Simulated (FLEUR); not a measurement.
# Anisotropy, exchange couplings and Dzyaloshinskii–Moriya interaction of 1 ML Mn on Ru(0001), fcc site, 2 substrate layers with FLEUR

Wanted: anisotropy, exchange couplings and Dzyaloshinskii–Moriya interaction for 1 ML Mn on Ru(0001), fcc site, 2 substrate layers, with the cost of each step.

Program: FLEUR MaX-R8.1. Level of theory: LDA (VWN); all-electron FLAPW film, Dirac cores, scalar-relativistic bands. Results are calculated unless marked as measured.

## Step 1: The structure

The cell holds 3 atoms: 2 Ru and 1 Mn. Its edges and angles: a = 2.706 Å, b = 2.706 Å, c = 18.248 Å, α = 90.0°, β = 90.0°, γ = 120.0°. Pseudomorphic film on a typed substrate lattice, hard-sphere layer spacings, unrelaxed. Vacuum lies along c.

## Step 2: Reference state

The force theorems are single passes in this state's potential, so it has to be converged first.

No symmetry is used, so that later steps may turn the spins freely; k and −k are joined. FLEUR takes the sheet as a true film: the images along c are dropped, heights are typed in bohr, and the vacuum on both sides is semi-infinite. inpgen writes inp.xml from crystal.txt; cutoffs, mixing, functional, smearing and local orbitals are then set in the file. The k list scf (kpts.xml, not shown) is a Γ-centred 14×14×1 mesh; where the ranks do not divide the number of points, some are split in two of half the weight.

The input, inp.xml:

```
<?xml version="1.0" encoding="UTF-8" standalone="no"?>
<fleurInput fleurInputVersion="0.39">
   <comment>
      MnRu2
   </comment>
   <calculationSetup>
      <cutoffs Kmax="3.24" Gmax="9.7" GmaxXC="9.7" numbands="0"/>
      <scfLoop itmax="120" minDistance="0.00002" maxIterBroyd="8" imix="Anderson" alpha="0.03" precondParam="0.0" spinf="2.0" sdNocoIR="T"/>
      <coreElectrons ctail="F" frcor="F" kcrel="0" coretail_lmax="0"/>
      <xcFunctional name="vwn" relativisticCorrections="F"/>
      <magnetism jspins="2" l_noco="F" l_ss="F">
         <qss>0.0 0.0 0.0</qss>
         <mtNocoParams l_mperp="F" l_mtNocoPot="F" l_relaxSQA="F" mag_mixing_scheme="0" mix_RelaxWeightOffD="1.0" l_constrained="F" mix_constr="1.0"/>
         <sourceFreeMag l_sourceFree="F" l_scaleMag="F" mag_scale="1.0"/>
      </magnetism>
      <soc l_soc="F" theta="0.0" phi="0.0" spav="F"/>
      <expertModes spex="0" secvar="F"/>
      <geometryOptimization l_f="F" forcealpha="1.0" forcemix="BFGS" epsdisp="0.00001" epsforce="0.00001"/>
      <ldaU l_linMix="F" mixParam="0.05" spinf="1.0"/>
   </calculationSetup>
   <cell>
      <bzIntegration valenceElectrons="43.0" mode="hist" fermiSmearingEnergy="0.00293995">
         <kPointListSelection listName="scf"/>
         <xi:include xmlns:xi="http://www.w3.org/2001/XInclude" href="kpts.xml"> </xi:include>
      </bzIntegration>
      <xi:include xmlns:xi="http://www.w3.org/2001/XInclude" href="sym.xml"> </xi:include>
      <filmLattice scale="1.0" dVac="13.53" dTilda="16.03">
         <bravaisMatrixFilm>
            <row-1>    5.1132214524806576    -0.0000001170874307</row-1>
            <row-2>   -2.5566106248470737     4.4281797315674236</row-2>
         </bravaisMatrixFilm>
         <vacuumEnergyParameters vacuum="1" spinUp="-.25" spinDown="-.25"/>
         <vacuumEnergyParameters vacuum="2" spinUp="-.25" spinDown="-.25"/>
      </filmLattice>
   </cell>
   <atomSpecies>
      <species name="Ruthenium (Ru)" element="Ru" atomicNumber="44">
         <mtSphere radius="2.35" gridPoints="777" logIncrement="0.016"/>
         <atomicCutoffs lmax="12" lnonsphr="8"/>
         <electronConfig flipSpins="F">
            <coreConfig>(1s1/2) (2s1/2) (2p1/2) (2p3/2) (3s1/2) (3p1/2) (3p3/2) (4s1/2) (3d3/2) (3d5/2)</coreConfig>
            <valenceConfig>(4p1/2) (4p3/2) (5s1/2) (4d3/2) (4d5/2)</valenceConfig>
            <stateOccupation state="(5s1/2)" spinUp="0.500000" spinDown="0.500000"/>
            <stateOccupation state="(4d3/2)" spinUp="1.400000" spinDown="1.400000"/>
            <stateOccupation state="(4d5/2)" spinUp="2.100000" spinDown="2.100000"/>
         </electronConfig>
         <energyParameters s="5" p="5" d="4" f="4"/>
         <lo type="SCLO" l="1" n="4" eDeriv="0"/>
      </species>
      <species name="Manganese 3.500" element="Mn" atomicNumber="25">
         <mtSphere radius="2.35" gridPoints="777" logIncrement="0.016"/>
         <atomicCutoffs lmax="12" lnonsphr="8"/>
         <electronConfig flipSpins="F">
            <coreConfig>(1s1/2) (2s1/2) (2p1/2) (2p3/2)</coreConfig>
            <valenceConfig>(3s1/2) (3p1/2) (3p3/2) (4s1/2) (3d3/2) (3d5/2)</valenceConfig>
            <stateOccupation state="(3d3/2)" spinUp="1.25" spinDown="0.75"/>
            <stateOccupation state="(3d5/2)" spinUp="3.0" spinDown="0.0"/>
         </electronConfig>
         <energyParameters s="4" p="4" d="3" f="4"/>
         <lo type="SCLO" l="0" n="3" eDeriv="0"/>
         <lo type="SCLO" l="1" n="3" eDeriv="0"/>
      </species>
   </atomSpecies>
   <atomGroups>
      <atomGroup species="Ruthenium (Ru)">
         <filmPos label="                   1">.0000000000 .0000000000 -4.0136719816</filmPos>
         <force calculate="T" relaxXYZ="TTT"/>
         <nocoParams  alpha="0.0" beta="0.0"/>
      </atomGroup>
      <atomGroup species="Ruthenium (Ru)">
         <filmPos label="                   2">-1.000/3.000 1.000/3.000 .0321386179</filmPos>
         <force calculate="T" relaxXYZ="TTT"/>
         <nocoParams  alpha="0.0" beta="0.0"/>
      </atomGroup>
      <atomGroup species="Manganese 3.500">
         <filmPos label="                   3">1.000/3.000 -1.000/3.000 4.0136719816</filmPos>
         <force calculate="T" relaxXYZ="TTT"/>
         <nocoParams  alpha="0.0" beta="0.0"/>
      </atomGroup>
   </atomGroups>
   <output dos="F" band="F" slice="F">
      <bandDOS minEnergy="-.5*Htr" maxEnergy="0.5*Htr" sigma="0.015" storeEVData="T"/>
      <plotting iplot="0" polar="F">
         <plot TwoD="T" vec1="  1.0  0.0  0.0" vec2="  0.0  1.0  0.0" vec3="  0.0  0.0  1.0" zero="  0.0  0.0 -0.5" file="plot"/>
      </plotting>
      <moessbauerParams electricFieldGradient="F" isomerShift="F" coreHyperfine="F" valenceHyperfine="F"/>
   </output>
</fleurInput>
```

The input, crystal.txt:

```
MnRu2
&input film=T cartesian=F /
2.70580026699  -0.00000006196  0.00000000000
-1.35290007984  2.34329179976  0.00000000000
0.00000000000  0.00000000000  1.00000000000
1.8897261246
1.0 1.0 1.0

3
44 0.00000000000  0.00000000000  -4.01367198163
44 0.66666666667  0.33333333333  0.03213861786
25 0.33333333333  0.66666666667  4.01367198163 : 3.500

&kpt div1=14 div2=14 div3=1 gamma=T /
```

Command:

```sh
OMP_NUM_THREADS=1 inpgen -f crystal.txt -nosym -noco > inpgen.log  # inp.xml is then edited as shown
OMP_NUM_THREADS=1 mpirun -n 4 fleur_MPI > fleur.log
```

Output:

```text
Welcome to FLEUR        (www.flapw.de)
      MaX-Release 8.1          (www.max-centre.eu)

 ========== k-point set info ==========
 Selected k-point list: scf
 k-point list type: mesh
 0 x 0 x 0
 Number of k points: 100

 ------------Calculation Setup---------------------------
 Number of MPI-tasks      :            4
 Number of PE/node        :            4
 Number of OMP-threads    :            1
 k-points in parallel     :            4
 pe's per k-point         :            1
 No of k-point loops      :           25
 Eigenvalue solver        :       lapack
 Number of basis functions:          239
 Approximate size of matrices (H+S) per k-point:         0.002 GB
 --------------------------------------------------------
 Iteration:     1   Distance:      32.81058929 me/bohr^3
 Iteration:     2   Distance:      45.63129573 me/bohr^3
 Iteration:     3   Distance:      16.69910075 me/bohr^3
 Iteration:     4   Distance:      19.01692987 me/bohr^3
 Iteration:     5   Distance:      17.77602420 me/bohr^3
 Iteration:     6   Distance:      15.16970147 me/bohr^3
 Iteration:     7   Distance:      10.29919735 me/bohr^3
 Iteration:     8   Distance:      12.83502332 me/bohr^3
 Iteration:     9   Distance:      19.12223106 me/bohr^3
 Iteration:    10   Distance:       8.52159591 me/bohr^3
[... 78 iterations left out ...]
 Iteration:    89   Distance:       0.00007234 me/bohr^3
 Iteration:    90   Distance:       0.00007188 me/bohr^3
 Iteration:    91   Distance:       0.00006688 me/bohr^3
 Iteration:    92   Distance:       0.00003440 me/bohr^3
 Iteration:    93   Distance:       0.00005692 me/bohr^3
 Iteration:    94   Distance:       0.00002883 me/bohr^3
 Iteration:    95   Distance:       0.00002801 me/bohr^3
 Iteration:    96   Distance:       0.00002567 me/bohr^3
 Iteration:    97   Distance:       0.00002059 me/bohr^3
 Iteration:    98   Distance:       0.00000900 me/bohr^3

 ********************************************************************
 Run finished successfully
 Stop message:
   all done
 ********************************************************************

--- out.xml (last complete iteration) ---
<iteration numberForCurrentRun="   98" overallNumber="   98">
         [... left out ...]
         <bandgap value="0.0106860106" units="eV"/>
         <sumValenceSingleParticleEnergies value="-44.4606036722" units="Htr"/>
         <FermiEnergy value="-0.1670739053" units="Htr"/>
         <valenceDensity>
            <mtCharges spin="1">
               <mtCharge atomType="1" total="6.0120803" s="0.1550358" p="3.0827383" d="2.7527359" f="0.0171022"/>
               <mtCharge atomType="2" total="6.0217890" s="0.1594731" p="3.1167343" d="2.7155645" f="0.0241955"/>
               <mtCharge atomType="3" total="8.3428052" s="1.1919081" p="3.1464978" d="3.9901225" f="0.0110943"/>
            </mtCharges>
            <mtCharges spin="2">
               <mtCharge atomType="1" total="6.1174325" s="0.1572452" p="3.0826993" d="2.8551943" f="0.0177788"/>
               <mtCharge atomType="2" total="6.2059041" s="0.1652214" p="3.1238416" d="2.8900428" f="0.0215733"/>
               <mtCharge atomType="3" total="5.3832883" s="1.1799888" p="3.1095340" d="1.0830236" f="0.0082901"/>
            </mtCharges>
            <spinDependentCharge spin="1" total="22.9226488" interstitial="2.4051533" mtSpheres="20.3766745" vacuum1="0.0757924" vacuum2="0.0650285"/>
            <spinDependentCharge spin="2" total="20.0773515" interstitial="2.2592786" mtSpheres="17.7066250" vacuum1="0.0369294" vacuum2="0.0745185"/>
            <totalCharge value="43.0000002988"/>
         </valenceDensity>
         [... left out ...]
         <allElectronCharges>
            <spinDependentCharge spin="1" total="57.9226488" interstitial="2.4105511" mtSpheres="55.3712767" vacuum1="0.0757924" vacuum2="0.0650285"/>
            <spinDependentCharge spin="2" total="55.0773515" interstitial="2.2646706" mtSpheres="52.7012330" vacuum1="0.0369294" vacuum2="0.0745185"/>
            <totalCharge value="113.0000003159"/>
         </allElectronCharges>
         <magneticMomentsInMTSpheres units="muBohr">
            <globalMagMoment atomType="1" vec="0.00000   0.00000  -0.10535"/>
            <localMagMoment atomType="1" vec="0.00000   0.00000  -0.10535"/>
            <globalMagMoment atomType="2" vec="0.00000   0.00000  -0.18412"/>
            <localMagMoment atomType="2" vec="0.00000   0.00000  -0.18412"/>
            <globalMagMoment atomType="3" vec="0.00000   0.00000   2.95952"/>
            <localMagMoment atomType="3" vec="0.00000   0.00000   2.95952"/>
         </magneticMomentsInMTSpheres>
         <moessbauerParams unitsHFF="kG" unitsIS="e/bohr^3" unitsEFG="Htr/bohr^2">
         </moessbauerParams>
         <totalEnergy value="   -10211.3160775579" units="Htr">
            <sumOfEigenvalues value="    -6128.8133620743">
               <coreElectrons value="-6084.3527584021"/>
               <valenceElectrons value="-44.4606036722"/>
            </sumOfEigenvalues>
            <densityCoulombPotentialIntegral value="-16308.5821185995"/>
            <densityEffectivePotentialIntegral value="-16717.8118848925"/>
            <chargeDenXCDenIntegral value="-308.7790959238"/>
            <FockExchangeEnergyValence value="0.0000000000"/>
            <FockExchangeEnergyCore value="0.0000000000"/>
            <atomTypeDependentContributions atomType="1">
               <electronNucleiInteractionDifferentMTs value="5464.3137524888"/>
               <MadelungTerm value="-12.7494045670"/>
            </atomTypeDependentContributions>
            <atomTypeDependentContributions atomType="2">
               <electronNucleiInteractionDifferentMTs value="5465.3478849697"/>
               <MadelungTerm value="-11.5960373087"/>
            </atomTypeDependentContributions>
            <atomTypeDependentContributions atomType="3">
               <electronNucleiInteractionDifferentMTs value="1378.7535169163"/>
               <MadelungTerm value="-4.4838489021"/>
            </atomTypeDependentContributions>
            <tkbTimesEntropy value="0.0042371660"/>
            <freeEnergy value="-10211.3203147240"/>
            <extrapolationTo0K value="-10211.3181961410"/>
         </totalEnergy>
         <densityConvergence units="me/bohr^3">
            <chargeDensity spin="1" distance="0.0000054019"/>
            <chargeDensity spin="2" distance="0.0000041189"/>
            <overallChargeDensity distance="0.0000089985"/>
            <spinDensity distance="0.0000033641"/>
         </densityConvergence>
      </iteration>
```

It took 13 min on 4 MPI ranks of Intel Xeon Platinum 8488C (Sapphire Rapids), shared host; peak memory 0.84 GiB.

Spin moment in the muffin-tin sphere by atom:

| atom | spin moment in the muffin-tin sphere (μB) |
| --- | --- |
| Ru1 | -0.11 |
| Ru2 | -0.18 |
| Mn3 | 2.96 |

This step gave:

| Property | Result |
| --- | --- |
| free energy | -277864.1812 eV |
| program's band gap on this mesh (in a metal only a level spacing) | 0.01069 eV |
| magnetization | 2.845 μB |
| final state | ferromagnetic, with opposed induced moments |

After 98 cycles the largest moment stands at 2.96 μB.

## Step 3: Anisotropy by the force theorem

Anisotropy is a small difference, so it is taken from sums over occupied states at a frozen potential, where most errors cancel.

One pass with spin–orbit coupling for each direction, from the saved density. The k list mae (kpts.xml, not shown) is a Γ-centred 27×27×1 mesh.

inp.xml: that of step 2 with these lines changed.

```diff
@@ -6,4 +6,4 @@
    <calculationSetup>
-      <cutoffs Kmax="3.24" Gmax="9.7" GmaxXC="9.7" numbands="0"/>
-      <scfLoop itmax="120" minDistance="0.00002" maxIterBroyd="8" imix="Anderson" alpha="0.03" precondParam="0.0" spinf="2.0" sdNocoIR="T"/>
+      <cutoffs Kmax="3.24" Gmax="9.7" GmaxXC="9.7" numbands="115"/>
+      <scfLoop itmax="1" minDistance="0.00002" maxIterBroyd="8" imix="Anderson" alpha="0.03" precondParam="0.0" spinf="2.0" sdNocoIR="T"/>
       <coreElectrons ctail="F" frcor="F" kcrel="0" coretail_lmax="0"/>
@@ -15,3 +15,3 @@
       </magnetism>
-      <soc l_soc="F" theta="0.0" phi="0.0" spav="F"/>
+      <soc l_soc="T" theta="0.0" phi="0.0" spav="F"/>
       <expertModes spex="0" secvar="F"/>
@@ -22,3 +22,3 @@
       <bzIntegration valenceElectrons="43.0" mode="hist" fermiSmearingEnergy="0.00293995">
-         <kPointListSelection listName="scf"/>
+         <kPointListSelection listName="mae"/>
          <xi:include xmlns:xi="http://www.w3.org/2001/XInclude" href="kpts.xml"> </xi:include>
@@ -87,2 +87,5 @@
    </output>
+   <forceTheorem>
+      <MAE theta="0.0 1.5707963 1.5707963" phi="0.0 0.0 1.5707963"/>
+   </forceTheorem>
 </fleurInput>
```

Command:

```sh
OMP_NUM_THREADS=1 mpirun -n 4 fleur_MPI -warn_only > fleur.log
```

Output:

```text
[banner, memory and clock lines left out]
Welcome to FLEUR        (www.flapw.de)
      MaX-Release 8.1          (www.max-centre.eu)

 ========== k-point set info ==========
 Selected k-point list: mae
 k-point list type: mesh
 0 x 0 x 0
 Number of k points: 732

 [... set-up left out ...]
 ********************************************************************
 Run finished successfully
 Stop message:
   Forcetheorem MAE
 ********************************************************************

--- out.xml (force theorem) ---
<Forcetheorem_MAE Angles="3" units="Htr">
            <Angle theta="0.0000000" phi="0.0000000" ev-sum="-44.469557374"/>
            <Angle theta="1.5707963" phi="0.0000000" ev-sum="-44.469580784"/>
            <Angle theta="1.5707963" phi="1.5707963" ev-sum="-44.469580766"/>
         </Forcetheorem_MAE>
```

It took 3.1 min on 4 MPI ranks; peak memory 1.8 GiB; 13 min of CPU time.

Anisotropy energies, by row:

| axis | x | y | z | band energy less the first axis' (meV a cell) |
| --- | --- | --- | --- | --- |
| z | 0 | 0 | 1 | 0 |
| x | 1 | 0 | 0 | -0.637 |
| y | 0 | 1 | 0 | -0.6365 |

Shape anisotropy is not in these numbers.

## Step 4: Cone spirals

A narrow cone is a small rotation, for which the force theorem holds; spirals of any q fit in this cell.

All spins tilt by 10° and precess with wavevector q. The points are the irreducible ones of a 6×6×1 mesh. The k list spirals (kpts.xml, not shown) is a Γ-centred 12×12×1 mesh.

inp.xml: that of step 3 with these lines changed.

```diff
@@ -6,3 +6,3 @@
    <calculationSetup>
-      <cutoffs Kmax="3.24" Gmax="9.7" GmaxXC="9.7" numbands="115"/>
+      <cutoffs Kmax="3.24" Gmax="9.7" GmaxXC="9.7" numbands="0"/>
       <scfLoop itmax="1" minDistance="0.00002" maxIterBroyd="8" imix="Anderson" alpha="0.03" precondParam="0.0" spinf="2.0" sdNocoIR="T"/>
@@ -10,3 +10,3 @@
       <xcFunctional name="vwn" relativisticCorrections="F"/>
-      <magnetism jspins="2" l_noco="F" l_ss="F">
+      <magnetism jspins="2" l_noco="T" l_ss="T">
          <qss>0.0 0.0 0.0</qss>
@@ -15,3 +15,3 @@
       </magnetism>
-      <soc l_soc="T" theta="0.0" phi="0.0" spav="F"/>
+      <soc l_soc="F" theta="0.0" phi="0.0" spav="F"/>
       <expertModes spex="0" secvar="F"/>
@@ -22,3 +22,3 @@
       <bzIntegration valenceElectrons="43.0" mode="hist" fermiSmearingEnergy="0.00293995">
-         <kPointListSelection listName="mae"/>
+         <kPointListSelection listName="spirals"/>
          <xi:include xmlns:xi="http://www.w3.org/2001/XInclude" href="kpts.xml"> </xi:include>
@@ -67,3 +67,3 @@
          <force calculate="T" relaxXYZ="TTT"/>
-         <nocoParams  alpha="0.0" beta="0.0"/>
+         <nocoParams  alpha="0.0" beta="0.1745329"/>
       </atomGroup>
@@ -72,3 +72,3 @@
          <force calculate="T" relaxXYZ="TTT"/>
-         <nocoParams  alpha="0.0" beta="0.0"/>
+         <nocoParams  alpha="0.0" beta="0.1745329"/>
       </atomGroup>
@@ -77,3 +77,3 @@
          <force calculate="T" relaxXYZ="TTT"/>
-         <nocoParams  alpha="0.0" beta="0.0"/>
+         <nocoParams  alpha="0.0" beta="0.1745329"/>
       </atomGroup>
@@ -88,3 +88,11 @@
    <forceTheorem>
-      <MAE theta="0.0 1.5707963 1.5707963" phi="0.0 0.0 1.5707963"/>
+      <spinSpiralDispersion>
+         <q>0.00000000 0.00000000 0.00000000</q>
+         <q>0.00000000 0.16666667 0.00000000</q>
+         <q>0.00000000 0.33333333 0.00000000</q>
+         <q>0.00000000 0.50000000 0.00000000</q>
+         <q>0.16666667 0.16666667 0.00000000</q>
+         <q>0.16666667 0.33333333 0.00000000</q>
+         <q>0.33333333 0.33333333 0.00000000</q>
+      </spinSpiralDispersion>
    </forceTheorem>
```

Output:

```text
[banner, memory and clock lines left out]
Welcome to FLEUR        (www.flapw.de)
      MaX-Release 8.1          (www.max-centre.eu)
 qss = 0 ; not a spin-spiral!

 ========== k-point set info ==========
 Selected k-point list: spirals
 k-point list type: mesh
 0 x 0 x 0
 Number of k points: 144

 [... set-up left out ...]
 ********************************************************************
 Run finished successfully
 Stop message:
   Forcetheorem:SpinSpiralDispersion
 ********************************************************************

--- out.xml (force theorem) ---
<Forcetheorem_SSDISP qvectors="7" units="Htr">
            <Entry q="1" ev-sum="-44.4596696"/>
            <Entry q="2" ev-sum="-44.4598405"/>
            <Entry q="3" ev-sum="-44.4601066"/>
            <Entry q="4" ev-sum="-44.4601173"/>
            <Entry q="5" ev-sum="-44.4600655"/>
            <Entry q="6" ev-sum="-44.4601775"/>
            <Entry q="7" ev-sum="-44.4603135"/>
         </Forcetheorem_SSDISP>
```

Elapsed: 53 s, on 4 MPI ranks; peak memory 0.7 GiB.

Spiral energies, by row:

| q1 | q2 | q3 | band energy less that at q = 0 (meV a cell) |
| --- | --- | --- | --- |
| 0 | 0 | 0 | 0 |
| 0 | 0.1667 | 0 | -4.65 |
| 0 | 0.3333 | 0 | -11.89 |
| 0 | 0.5 | 0 | -12.18 |
| 0.1667 | 0.1667 | 0 | -10.77 |
| 0.1667 | 0.3333 | 0 | -13.82 |
| 0.3333 | 0.3333 | 0 | -17.52 |

## Step 5: The spin model

Energy differences over sin² of the cone give J(q); symmetry fills the mesh, and a Fourier sum gives the pairs.

Table of the J, nearest shells first. Convention: E = -sum over ordered pairs of J e_i.e_j, unit vectors; induced moments turn with the spiral.

| from | to | distance (Å) | count | J (meV) |
| --- | --- | --- | --- | --- |
| Mn3 | Mn | 2.71 | 6 | -51.2 |
| Mn3 | Mn | 4.69 | 6 | -1.91 |
| Mn3 | Mn | 5.41 | 6 | -12.2 |
| Mn3 | Mn | 7.16 | 12 | -0.544 |

Pairs that symmetry makes alike are averaged. Farther pairs are folded with their periodic images: they enter the temperatures but not the table.

Derived from these couplings:

| Item | Value |
| --- | --- |
| distance up to which pairs are told from their periodic images | 8.117 Å |
| largest imaginary part left by the Fourier sum | 2.68e-14 meV |
| wavevector of the mean-field order | 0.3333, 0.3333, 0 reciprocal lattice |
| energy of the cheapest spiral on the q mesh, over sin² of its cone, a magnetic atom | -581.1 meV |
| its wavevector | 0.3333, 0.3333, 0 reciprocal lattice |
| ordering temperature, mean field | 1635 K |

[end of part 1 of 2]

[Logs and program files are shortened in this print: banners, set-up blocks, solver, clock and traceback lines can be left out without a mark of their own.]

[Logs are printed without paths, hosts, clocks, repeated set-up lines and the standing remarks that a program may print on its own settings, such as how far it seeks lower states.]

[Hosts, paths, dates, database ids (printed as entryN), source tags and the programs' standing remarks are cut or masked in the printed files.]

[Where a cell is said to come from a database of computed structures, the database is the Materials Project.]
